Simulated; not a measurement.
## Metal on semiconductor: SiC/ZrB2

Wanted: barrier heights, local density of states and T(E) for SiC/ZrB2. The semiconductor is SiC zinc blende(111), undoped, with its far face capped by hydrogen, and the metal is ZrB2 AlB2(0001), in direct contact. After relaxation the nearest pair at the metal is B–Si at 2.66 Å, at a slant, too long for a bond. The common net has a side of 3.097 Å, which strains the semiconductor by +0.0 % and the metal by -2.6 %, against typed lattice constants near PBE's. The first steps treat the bulk crystals alone.

Calculated with an electronic-structure code; PBE DFT, plane waves, PAW files, in the first sound run; inputs show where later runs differ.

**1. The starting structure**

The structure is cubic, space group F-43m (No. 216). Conventional cell: a = 4.380 Å, b = 4.380 Å, c = 4.380 Å, α = 90.00°, β = 90.00°, γ = 90.00°. Si has 4 C at 1.90 Å nearest. Nearest to C lie 4 Si at 1.90 Å. Farther neighbours are not listed.

Coordinates:

```cif
data_structure
_symmetry_space_group_name_H-M 'F-43m'
_symmetry_Int_Tables_number 216
_cell_length_a 4.3799
_cell_length_b 4.3799
_cell_length_c 4.3799
_cell_angle_alpha 90.000
_cell_angle_beta 90.000
_cell_angle_gamma 90.000
_cell_volume 84.02
loop_
_atom_site_label
_atom_site_type_symbol
_atom_site_symmetry_multiplicity
_atom_site_Wyckoff_symbol
_atom_site_fract_x
_atom_site_fract_y
_atom_site_fract_z
_atom_site_occupancy
Si1 Si 4 a 0.00000 0.00000 0.00000 1
C1 C 4 c 0.25000 0.25000 0.25000 1
```

**2. The strained electrode, 6 atoms, electrode SiC zinc blende(111)**

The electrode is held to the junction's net and relaxed along the normal; its spacing is used for the ideal lead layers.

Input file input.yaml:

```yaml
crystal:
  lattice:
    - [3.097, 0.0, 0.0]
    - [-1.5485, 2.6820806755, 0.0]
    - [0.0, 0.0, 7.5866014998]
  atoms:
    - { symbol: Si, position: [0.0, 0.0, 0.0] }
    - { symbol: C, position: [0.0, 0.0, 0.25] }
    - { symbol: Si, position: [0.3333333333, 0.6666666667, 0.3333333333] }
    - { symbol: C, position: [0.3333333333, 0.6666666667, 0.5833333333] }
    - { symbol: Si, position: [0.6666666667, 0.3333333333, 0.6666666667] }
    - { symbol: C, position: [0.6666666667, 0.3333333333, 0.9166666667] }
kpoints:
  mp_grid: { grid: [12, 12, 4] }
scf:
  occupations: { method: fermi_dirac, width: 0.1 }
  max_iter: 150
hamiltonian:
  xc: pbe
relax:
  f_tol: 0.01
  max_steps: 40
  cell: { fix: [a, b, angles] }
```

Run with:

```bash
> dft run input.yaml --threads 4 --pin off --max-ram 12288MiB --backend cpu --events-out ev --progress --plain --runs-dir out
```

Numbers of over 12 decimals in the logs are rounded to 6 here.

The program printed:

```text
Engine: dft, aarch64-unknown-linux-gnu
Pseudopotentials: kind: paw
Pseudopotential: Si, paw, valence charge 4, recommended cutoff 420 eV (normal), Si.paw
Pseudopotential: C, paw, valence charge 4, recommended cutoff 420 eV (normal), C.paw
Functional definition: PBE
  parameter kappa = 0.804
  parameter beta = 0.066725
  exchange = pbe_x(kappa = kappa, mu = beta*pi^2/3)
  correlation = pbe_c(beta = beta)
Crystal: 6 atoms, lattice volume = 63.017 Å³
Basis set: ecut = 420 eV, 1225 PW (Γ), exchange–correlation on 48×48×108 points (8 copies of the dense FFT grid, shifted against one another)
Bands: 18, of which v1, the nominal top of the filled ones, is band 12 counted from 1 (11 counted from 0)
Symmetry: 18 space group operations
Space group: R3m (ITA 160), of the structure as read, at distance tolerance 4.0e-5 Å
k-points: 69 of 576 (time reversal used)
Non-local potential: Si, projectors of the file, l = 0: 2, l = 1: 2, l = 2: 2
Non-local potential: C, projectors of the file, l = 0: 2, l = 1: 2, l = 2: 1
PAW form: soft (Blöchl's): semilocal exchange-correlation on the pseudo side does not see the compensation charge
PAW one-centre angular grid: Si, 110 points (default); XC on 64 Gauss nodes
PAW one-centre angular grid: C, 110 points (default); XC on 64 Gauss nodes
Initial density: superposition of atomic densities (neutral atoms: chi_scale 0, normalization atom), corrected by the library's trained network
Initial wavefunctions: pseudopotential atomic-orbital guess
Functional: x = pbe(κ = 0.804, μ = 0.219515), c = pbe(β = 0.066725)
SCF iter   1: F=—  HF=-2661.480583 eV  |F-HF|=—  |Δ(HF+E_count)|=         —  Δρ=2.38e-3  dr2=3.80e-3  ethr=1.77e-3  ⟨swp⟩=5.7  Hψ=7146  notcnv=0
preconditioner: auto → none  [insulator: Δε(μ)=1.348 eV  Ē_g=11.854 eV  σ=0.100 eV  W_gap=1.00  n_scr=4 (ndim 8)  ℏωp=22.9 eV  f_vac=0.000  D(μ)=0.00/eV (n_scr^D=0)  ε∞_Penn≈4.7]
SCF iter   2: F=—  HF=-2661.480514 eV  |F-HF|=—  |Δ(HF+E_count)|=   6.86e-5  Δρ=5.54e-4  dr2=5.85e-5  ethr=1.58e-5  ⟨swp⟩=2.3  Hψ=2590  notcnv=0
SCF iter   3: F=—  HF=-2661.480679 eV  |F-HF|=—  |Δ(HF+E_count)|=   1.65e-4  Δρ=2.58e-4  dr2=1.20e-5  ethr=2.44e-7  ⟨swp⟩=2.8  Hψ=1980  notcnv=0
iter 4 did not close the SCF: its close was put off for the readings that it lacked (scf_convergence_deferred on its scf_iter line)
SCF iter   4: F=-2661.480725 eV  HF=-2661.480725 eV  |F-HF|=1.88e-7  |Δ(HF+E_count)|=   4.61e-5  Δρ=1.36e-5  dr2=5.17e-8  ethr=5.01e-8  ⟨swp⟩=2.0  Hψ=1946  notcnv=0
iter 5 did not close the SCF: its close was put off for the readings that it lacked (scf_convergence_deferred on its scf_iter line)
SCF iter   5: F=-2661.480725 eV  HF=-2661.480725 eV  |F-HF|=7.41e-10  |Δ(HF+E_count)|=   2.12e-7  Δρ=1.49e-6  dr2=9.24e-10  ethr=2.16e-10  ⟨swp⟩=2.0  Hψ=1968  notcnv=0
SCF iter   6: F=-2661.480725 eV  HF=-2661.480725 eV  |F-HF|=3.09e-11  |Δ(HF+E_count)|=  8.72e-10  Δρ=2.40e-7  dr2=2.16e-11  ethr=3.85e-12  ⟨swp⟩=1.4  Hψ=3467  notcnv=0
SCF 1 converged in 6 iterations: F = -2661.480725 eV  dr2 = 2.16e-11
  greatest PAW one-centre occupation: 0.643 electrons in one spin orbital (limit 2), on the C atom at site 5 (counted from 0), in its partial waves of l = 0
relax step   1: F+E_penalty+E_count = -2661.48072521 eV  Δ(F+E_penalty+E_count) = +0.000e0 eV  max|allowed force component| = 6.019e-4 eV/Å  Δτ_max = 0.0000 Å  P = -0.028 GPa  Ω = 63.017 Å³  fix = [a, b, alpha, beta, gamma]  reactions: a -0.015, b -0.015 GPa  (6 SCF iters, dr2 threshold 1.00e-7 eV, accepted)
Crystal: 6 atoms, lattice volume = 63.013 Å³
Initial density: handed on by an earlier stage of this run
Initial wavefunctions: those handed on with the density
iter 1 solved again at ethr=1.37e-9 eV; its pass at ethr=3.10e-3 eV (dr2=3.29e-7 eV) is discarded
SCF iter   1: F=—  HF=-2661.480711 eV  |F-HF|=—  |Δ(HF+E_count)|=         —  Δρ=2.20e-5  dr2=3.34e-7  ethr=1.37e-9  ⟨swp⟩=2.7  Hψ=6870  notcnv=0
preconditioner: auto → none  [insulator: Δε(μ)=1.373 eV  Ē_g=11.864 eV  σ=0.100 eV  W_gap=1.00  n_scr=4 (ndim 8)  ℏωp=22.9 eV  f_vac=0.000  D(μ)=0.00/eV (n_scr^D=0)  ε∞_Penn≈4.7]
SCF iter   2: F=—  HF=-2661.480735 eV  |F-HF|=—  |Δ(HF+E_count)|=   2.39e-5  Δρ=5.92e-6  dr2=1.72e-8  ethr=1.37e-9  ⟨swp⟩=2.0  Hψ=2070  notcnv=0
iter 3 did not close the SCF: its close was put off for the readings that it lacked (scf_convergence_deferred on its scf_iter line)
SCF iter   3: F=-2661.480735 eV  HF=-2661.480735 eV  |F-HF|=8.64e-11  |Δ(HF+E_count)|=   4.45e-9  Δρ=1.91e-6  dr2=1.30e-9  ethr=7.19e-11  ⟨swp⟩=2.1  Hψ=2054  notcnv=0
iter 4 did not close the SCF: its close was put off for the readings that it lacked (scf_convergence_deferred on its scf_iter line)
SCF iter   4: F=-2661.480735 eV  HF=-2661.480735 eV  |F-HF|=1.64e-11  |Δ(HF+E_count)|=  2.50e-11  Δρ=3.09e-7  dr2=2.37e-11  ethr=5.40e-12  ⟨swp⟩=2.0  Hψ=2072  notcnv=0
iter 5 did not close the SCF: its close was put off for the readings that it lacked (scf_convergence_deferred on its scf_iter line)
SCF iter   5: F=-2661.480735 eV  HF=-2661.480735 eV  |F-HF|=9.09e-13  |Δ(HF+E_count)|=  1.86e-11  Δρ=2.91e-8  dr2=3.26e-13  ethr=1.00e-12  ⟨swp⟩=1.0  Hψ=1242  notcnv=0
iter 6 did not close the SCF: its close was put off for the readings that it lacked (scf_convergence_deferred on its scf_iter line)
SCF iter   6: F=-2661.480735 eV  HF=-2661.480735 eV  |F-HF|=4.55e-13  |Δ(HF+E_count)|=  4.55e-13  Δρ=5.73e-9  dr2=1.10e-14  ethr=1.00e-12  ⟨swp⟩=1.0  Hψ=1242  notcnv=0
SCF iter   7: F=-2661.480735 eV  HF=-2661.480735 eV  |F-HF|=0.00e0  |Δ(HF+E_count)|=  1.36e-12  Δρ=1.24e-9  dr2=7.56e-16  ethr=1.00e-12  ⟨swp⟩=1.0  Hψ=2760  notcnv=0
SCF 2 converged in 7 iterations: F = -2661.480735 eV  dr2 = 7.56e-16
relax step   2: F+E_penalty+E_count = -2661.48073472 eV  Δ(F+E_penalty+E_count) = -9.504e-6 eV  max|allowed force component| = 1.022e-3 eV/Å  Δτ_max = 0.0000 Å  P = -0.011 GPa  Ω = 63.013 Å³  energy of the carried Pulay correction = +8.637e-6 eV  fix = [a, b, alpha, beta, gamma]  reactions: a -0.010, b -0.010 GPa  (7 SCF iters, dr2 threshold 7.10e-9 eV, accepted)
Initial wavefunctions: pseudopotential atomic-orbital guess (no wavefunctions were taken with the density)
iter 1 solved again at ethr=7.88e-8 eV; its pass at ethr=3.10e-3 eV (dr2=1.89e-5 eV) is discarded
SCF iter   1: F=—  HF=-2661.480711 eV  |F-HF|=—  |Δ(HF+E_count)|=         —  Δρ=4.10e-6  dr2=4.73e-9  ethr=7.88e-8  ⟨swp⟩=3.0  Hψ=10492  notcnv=0
eigensolver tolerance schedule: the retry pair's looser diagonalisation over-reported the residual by 3996.91 of it (diagonalisation noise at 0.11 of the residual, at the tolerance the schedule requests for it); recorded, not acted on — ethr = c·dr2/N_el stays at c = 1.0e-1
SCF iter   2: F=—  HF=-2661.480735 eV  |F-HF|=—  |Δ(HF+E_count)|=   2.40e-5  Δρ=2.24e-6  dr2=1.79e-9  ethr=1.97e-11  ⟨swp⟩=3.0  Hψ=2815  notcnv=0
SCF iter   3: F=—  HF=-2661.480735 eV  |F-HF|=—  |Δ(HF+E_count)|=  2.13e-10  Δρ=1.44e-6  dr2=6.54e-10  ethr=7.44e-12  ⟨swp⟩=1.0  Hψ=1242  notcnv=0
SCF iter   4: F=—  HF=-2661.480735 eV  |F-HF|=—  |Δ(HF+E_count)|=  4.27e-11  Δρ=9.20e-7  dr2=2.44e-10  ethr=2.73e-12  ⟨swp⟩=1.0  Hψ=1242  notcnv=0
SCF iter   5: F=—  HF=-2661.480735 eV  |F-HF|=—  |Δ(HF+E_count)|=  1.82e-12  Δρ=7.00e-7  dr2=1.37e-10  ethr=1.02e-12  ⟨swp⟩=1.0  Hψ=1242  notcnv=0
SCF iter   6: F=—  HF=-2661.480735 eV  |F-HF|=—  |Δ(HF+E_count)|=  9.09e-13  Δρ=5.39e-7  dr2=8.16e-11  ethr=1.00e-12  ⟨swp⟩=1.0  Hψ=1242  notcnv=0
iter 7 did not close the SCF: its close was put off for the readings that it lacked (scf_convergence_deferred on its scf_iter line)
SCF iter   7: F=-2661.480735 eV  HF=-2661.480735 eV  |F-HF|=1.82e-12  |Δ(HF+E_count)|=  9.09e-13  Δρ=2.86e-7  dr2=2.31e-11  ethr=1.00e-12  ⟨swp⟩=1.0  Hψ=1242  notcnv=0
iter 8 did not close the SCF: its close was put off for the readings that it lacked (scf_convergence_deferred on its scf_iter line)
SCF iter   8: F=-2661.480735 eV  HF=-2661.480735 eV  |F-HF|=4.55e-13  |Δ(HF+E_count)|=  9.09e-13  Δρ=1.04e-7  dr2=3.04e-12  ethr=1.00e-12  ⟨swp⟩=1.0  Hψ=1242  notcnv=0
iter 9 did not close the SCF: its close was put off for the readings that it lacked (scf_convergence_deferred on its scf_iter line)
SCF iter   9: F=-2661.480735 eV  HF=-2661.480735 eV  |F-HF|=4.55e-13  |Δ(HF+E_count)|=  9.09e-13  Δρ=3.64e-8  dr2=3.63e-13  ethr=1.00e-12  ⟨swp⟩=1.0  Hψ=1242  notcnv=0
iter 10 did not close the SCF: its close was put off for the readings that it lacked (scf_convergence_deferred on its scf_iter line)
SCF iter  10: F=-2661.480735 eV  HF=-2661.480735 eV  |F-HF|=1.36e-12  |Δ(HF+E_count)|=  4.55e-13  Δρ=3.81e-10  dr2=8.67e-17  ethr=1.00e-12  ⟨swp⟩=1.0  Hψ=1242  notcnv=0
SCF iter  11: F=-2661.480735 eV  HF=-2661.480735 eV  |F-HF|=9.09e-13  |Δ(HF+E_count)|=  9.09e-13  Δρ=4.02e-10  dr2=8.26e-17  ethr=1.00e-12  ⟨swp⟩=1.0  Hψ=2766  notcnv=0
SCF 3 converged in 11 iterations: F = -2661.480735 eV  dr2 = 8.26e-17
relax step   3: F+E_penalty+E_count = -2661.48073472 eV  Δ(F+E_penalty+E_count) = +2.274e-12 eV  max|allowed force component| = 1.022e-3 eV/Å  Δτ_max = 0.0000 Å  P = -0.012 GPa  Ω = 63.013 Å³  fix = [a, b, alpha, beta, gamma]  reactions: a -0.011, b -0.011 GPa  stress off target by 1.37e-2 GPa on what of the cell is left free  SCF on the basis re-selected at this cell (its energy is not comparable with the rows above)  (11 SCF iters)
basis re-selected at this cell: Δ(F+E_penalty+E_count) = +2.274e-12 eV, ΔP = -0.000 GPa vs the last step (what re-selecting the basis moved, of the pressure what is left beyond the Pulay correction that the steps carried, after the strain that the cell walked since its last selection, with what the two solves' SCF thresholds leave and, on support functions, any second-order correction that the steps lacked; it is no  [...]
SCF converged after 11 iterations
Free energy (F): -2661.480735 eV
Harris-Foulkes:  -2661.480735 eV  (|F-HF|=9.09e-13)
Internal energy: -2661.480680 eV  (E = F + TS)
E sigma→0 (E₀):  -2661.480708 eV
Entropy (-TS):   -0.000054 eV (-0.009 meV/atom)
Fermi energy:    10.071551 eV
--- Per-component energies (eV) ---
  E_band       = 82.509951
  E_kinetic    = 404.742827
  E_local      = -315.956988  (includes V_loc(G=0)·N_el)
  E_nonlocal   = 154.990211
  E_hartree    = 96.611039
  E_xc         = -315.708293
  E_vxc        = -327.066085  (∫ρ·V_xc dr)
  E_paw        = -1836.062422  (= ΣΔE_a)
  E_vpaw       = -27.422126  (= ΣTr[D̂ρ^β])
  E_aug_tail   = 0.000034  (compensation charges beyond the density's cutoff)
  E_ewald      = -850.097088
  E_smearing   = -0.000054  (= −TS)
  E_closure    = 0.000000  (closes the sum)
  Σ components = -2661.480735   (vs F -2661.480735, Δ=0.00e0)
--- Forces (eV/Å), atoms counted from 1 ---
  atom   1  Si    -0.00000000     0.00000000     0.00102225
  atom   2  C      0.00000000    -0.00000000    -0.00102214
  atom   3  Si    -0.00000000     0.00000000     0.00102225
  atom   4  C      0.00000000    -0.00000000    -0.00102214
  atom   5  Si    -0.00000000     0.00000000     0.00102225
  atom   6  C      0.00000000    -0.00000000    -0.00102214
  max |Σ_I F_I| component: 3.54e-7 eV/Å
--- Stress (GPa, compression-positive) ---
       -0.010601       0.000000      -0.000000
        0.000000      -0.010601      -0.000000
       -0.000000      -0.000000      -0.013740
  P = ⅓ Tr σ = -0.0116 GPa (-0.116 kbar)
--- Relaxed structure (2 steps of the walk, 2 accepted, 1 SCFs on fresh bases) ---
  F+E_penalty+E_count = -2661.48073472 eV   max|allowed force component| = 1.022e-3 eV/Å   (the final SCF, on the basis selected at the relaxed cell)
  cell:  # Å, volume = 63.0125 Å³
    - [3.097000, 0, 0]
    - [-1.548500, 2.682081, 0]
    - [0, 0, 7.586017]
  atoms:
    - { symbol: Si, position: [0, 0, -3.873759538431512e-6] }
    - { symbol: C, position: [0, 0, 0.250004] }
    - { symbol: Si, position: [0.333333, 0.666667, 0.333329] }
    - { symbol: C, position: [0.333333, 0.666667, 0.583337] }
    - { symbol: Si, position: [0.666667, 0.333333, 0.666663] }
    - { symbol: C, position: [0.666667, 0.333333, 0.916671] }
```

The job ended after 7.1 s (4 threads of Arm Neoverse V1, shared host; peak memory 0.43 GiB).

Little changed from the start: no atom moved by 0.005 Å and no cell edge by 0.1 %.

This step gave:

* free energy: -2661.4807 eV
* Fermi energy: 10.07 eV
* pressure: -0.01165 GPa

**3. Layer spacing of the electrode, 3 atoms, electrode ZrB2 AlB2(0001)**

System of this step: ZrB2. It takes space group P6/mmm (No. 191, hexagonal). Conventional cell: a = 3.097 Å, b = 3.097 Å, c = 3.615 Å, α = 90.00°, β = 90.00°, γ = 120.00°. Zr has 12 B at 2.54 Å nearest. Nearest to B lie 3 B at 1.79 Å and 6 Zr at 2.54 Å. Farther neighbours are not listed.

The electrode is held to the junction's net and relaxed along the normal; its spacing is used for the ideal lead layers.

input.yaml, the sections that differ from step 2:

```yaml
crystal:
  lattice:
    - [3.097, 0.0, 0.0]
    - [-1.5485, 2.6820806755, 0.0]
    - [0.0, 0.0, 3.6148600629]
  atoms:
    - { symbol: Zr, position: [0.0, 0.0, 0.0] }
    - { symbol: B, position: [0.3333333333, 0.6666666667, 0.5] }
    - { symbol: B, position: [0.6666666667, 0.3333333333, 0.5] }
kpoints:
  mp_grid: { grid: [12, 12, 9] }
# scf, hamiltonian, relax: as in step 2
```

The program printed:

```text
[...]
Crystal: 3 atoms, lattice volume = 30.026 Å³
Basis set: ecut = 420 eV, 565 PW (Γ), exchange–correlation on 48×48×50 points (8 copies of the dense FFT grid, shifted against one another)
Bands: 13, of which v1, the nominal top of the filled ones, is band 9 counted from 1 (8 counted from 0)
Symmetry: 24 space group operations
[...]
k-points: 95 of 1296
[...]
SCF iter   1: F=—  HF=-4498.665195 eV  |F-HF|=—  |Δ(HF+E_count)|=         —  Δρ=1.19e-3  dr2=1.95e-4  ethr=1.77e-3  ⟨swp⟩=4.8  Hψ=6043  notcnv=0
[...]
SCF iter   6: F=-4498.665201 eV  HF=-4498.665201 eV  |F-HF|=3.34e-9  |Δ(HF+E_count)|=   8.29e-9  Δρ=4.64e-6  dr2=4.42e-9  ethr=1.91e-10  ⟨swp⟩=1.5  Hψ=3843  notcnv=0
SCF 1 converged in 6 iterations: F = -4498.665201 eV  dr2 = 4.42e-9
[...]
relax step   1: F+E_penalty+E_count = -4498.66520131 eV  Δ(F+E_penalty+E_count) = +0.000e0 eV  max|allowed force component| = 8.635e-17 eV/Å  Δτ_max = 0.0000 Å  P = +7.610 GPa  Ω = 30.026 Å³  fix = [a, b, alpha, beta, gamma]  reactions: a +13.022, b +13.022 GPa  (6 SCF iters, dr2 threshold 1.00e-7 eV, accepted)
Crystal: 3 atoms, lattice volume = 29.646 Å³
Basis set: ecut = 420 eV, 563 PW (Γ), exchange–correlation on 48×48×50 points (8 copies of the dense FFT grid, shifted against one another)
[...]
SCF iter   6: F=-4498.666447 eV  HF=-4498.666447 eV  |F-HF|=4.55e-12  |Δ(HF+E_count)|=  9.09e-12  Δρ=2.34e-7  dr2=1.29e-11  ethr=1.59e-12  ⟨swp⟩=1.0  Hψ=3655  notcnv=0
SCF 2 converged in 6 iterations: F = -4498.666447 eV  dr2 = 1.29e-11
relax step   2: F+E_penalty+E_count = -4498.66644748 eV  Δ(F+E_penalty+E_count) = -1.246e-3 eV  max|allowed force component| = 4.071e-16 eV/Å  Δτ_max = 0.0000 Å  P = +10.800 GPa  Ω = 29.646 Å³  energy of the carried Pulay correction = +5.106e-4 eV  fix = [a, b, alpha, beta, gamma]  reactions: a +14.864, b +14.864 GPa  (6 SCF iters, dr2 threshold 3.00e-7 eV, accepted)
Crystal: 3 atoms, lattice volume = 29.819 Å³
[...]
SCF iter   6: F=-4498.667614 eV  HF=-4498.667614 eV  |F-HF|=9.09e-13  |Δ(HF+E_count)|=  1.36e-11  Δρ=1.09e-7  dr2=3.21e-12  ethr=1.00e-12  ⟨swp⟩=1.0  Hψ=2907  notcnv=0
SCF 3 converged in 6 iterations: F = -4498.667614 eV  dr2 = 3.21e-12
relax step   3: F+E_penalty+E_count = -4498.66761437 eV  Δ(F+E_penalty+E_count) = -1.167e-3 eV  max|allowed force component| = 6.723e-16 eV/Å  Δτ_max = 0.0000 Å  P = +9.321 GPa  Ω = 29.819 Å³  energy of the carried Pulay correction = +2.780e-4 eV  fix = [a, b, alpha, beta, gamma]  reactions: a +14.010, b +14.010 GPa  (6 SCF iters, dr2 threshold 3.00e-7 eV, accepted)
[...]
relax step   4: F+E_penalty+E_count = -4498.66762000 eV  Δ(F+E_penalty+E_count) = -5.626e-6 eV  max|allowed force component| = 2.837e-16 eV/Å  Δτ_max = 0.0000 Å  P = +9.352 GPa  Ω = 29.815 Å³  energy of the carried Pulay correction = +2.829e-4 eV  fix = [a, b, alpha, beta, gamma]  reactions: a +14.028, b +14.028 GPa  (6 SCF iters, dr2 threshold 8.47e-9 eV, accepted)
Basis set: ecut = 420 eV, 563 PW (Γ), exchange–correlation on 48×48×48 points (8 copies of the dense FFT grid, shifted against one another)
[...]
SCF iter   8: F=-4498.667361 eV  HF=-4498.667361 eV  |F-HF|=2.73e-12  |Δ(HF+E_count)|=  1.82e-12  Δρ=2.70e-10  dr2=2.33e-17  ethr=1.00e-12  ⟨swp⟩=2.0  Hψ=3232  notcnv=0
SCF 5 converged in 8 iterations: F = -4498.667361 eV  dr2 = 2.33e-17
relax step   5: F+E_penalty+E_count = -4498.66736117 eV  Δ(F+E_penalty+E_count) = +2.588e-4 eV  max|allowed force component| = 2.529e-16 eV/Å  Δτ_max = 0.0000 Å  P = +9.341 GPa  Ω = 29.815 Å³  fix = [a, b, alpha, beta, gamma]  reactions: a +14.022, b +14.022 GPa  stress off target by 2.06e-2 GPa on what of the cell is left free  SCF on the basis re-selected at this cell (its energy is not comparable with the rows above)  (8 SCF iters)
[...]
SCF converged after 8 iterations
Free energy (F): -4498.667361 eV
[...]
Internal energy: -4498.659411 eV  (E = F + TS)
E sigma→0 (E₀):  -4498.663386 eV
Entropy (-TS):   -0.007950 eV (-2.650 meV/atom)
Fermi energy:    16.317348 eV
[...]
--- Stress (GPa, compression-positive) ---
       14.022337       0.000000      -0.000000
        0.000000      14.022337       0.000000
       -0.000000       0.000000      -0.020563
  P = ⅓ Tr σ = 9.3414 GPa (93.414 kbar)
--- Relaxed structure (4 steps of the walk, 4 accepted, 1 SCFs on fresh bases) ---
[...]
cell:  # Å, volume = 29.8152 Å³
    - [3.097000, 0, 0]
    - [-1.548500, 2.682081, 0]
    - [0, 0, 3.589417]
  atoms:
    - { symbol: Zr, position: [0, 0, 0.0] }
    - { symbol: B, position: [0.333333, 0.666667, 0.500000] }
    - { symbol: B, position: [0.666667, 0.333333, 0.500000] }
```

The job ended after 3.4 s (4 threads; peak memory 0.35 GiB).

The steps of the relaxation:

| step | energy less that of the first step (eV) | largest force component (eV/Å) | pressure (GPa) | volume (Å³) |
| --- | --- | --- | --- | --- |
| 1 | 0.0000 | 0.0000 | 7.61 | 30.03 |
| 2 | -0.0012 | 0.0000 | 10.80 | 29.65 |
| 3 | -0.0024 | 0.0000 | 9.32 | 29.82 |
| 4 | -0.0024 | 0.0000 | 9.35 | 29.82 |
| 5* | -0.0022 | 0.0000 | 9.34 | 29.82 |

Relaxation steps marked * repeat the geometry before them on a plane-wave basis chosen anew for their cell, so energy and pressure can jump there.

The run keeps the 24 symmetry operations that it works with, so distortions that break them were not tested.

```
conventional cell, symmetrised  before  after  change
                         a (Å)   3.097  3.097  -0.0 %
                         b (Å)   3.097  3.097  -0.0 %
                         c (Å)   3.615  3.589  -0.7 %
              volume (Å³/atom)   10.01   9.94  -0.7 %
```

The relaxed structure:

```xyz
3
Lattice="3.0970 0.0000 0.0000 -1.5485 2.6821 0.0000 0.0000 0.0000 3.5894" Properties=species:S:1:pos:R:3 pbc="T T T"
Zr    0.0000    0.0000    0.0000
B     0.0000    1.7881    1.7947
B     1.5485    0.8940    1.7947
```

Numbers from this step:

| Item | Value |
| --- | --- |
| free energy | -4498.6674 eV |
| Fermi energy | 16.32 eV |
| pressure | 9.341 GPa |

The cell shrank by 0.7 % in volume.

[end of part 1 of 5]

[Logs are printed without paths, hosts, clocks, repeated set-up lines and the standing remarks that a program may print on its own settings, such as how far it seeks lower states.]

[Hosts, paths, dates, database ids (printed as entryN), source tags and the programs' standing remarks are cut or masked in the printed files.]
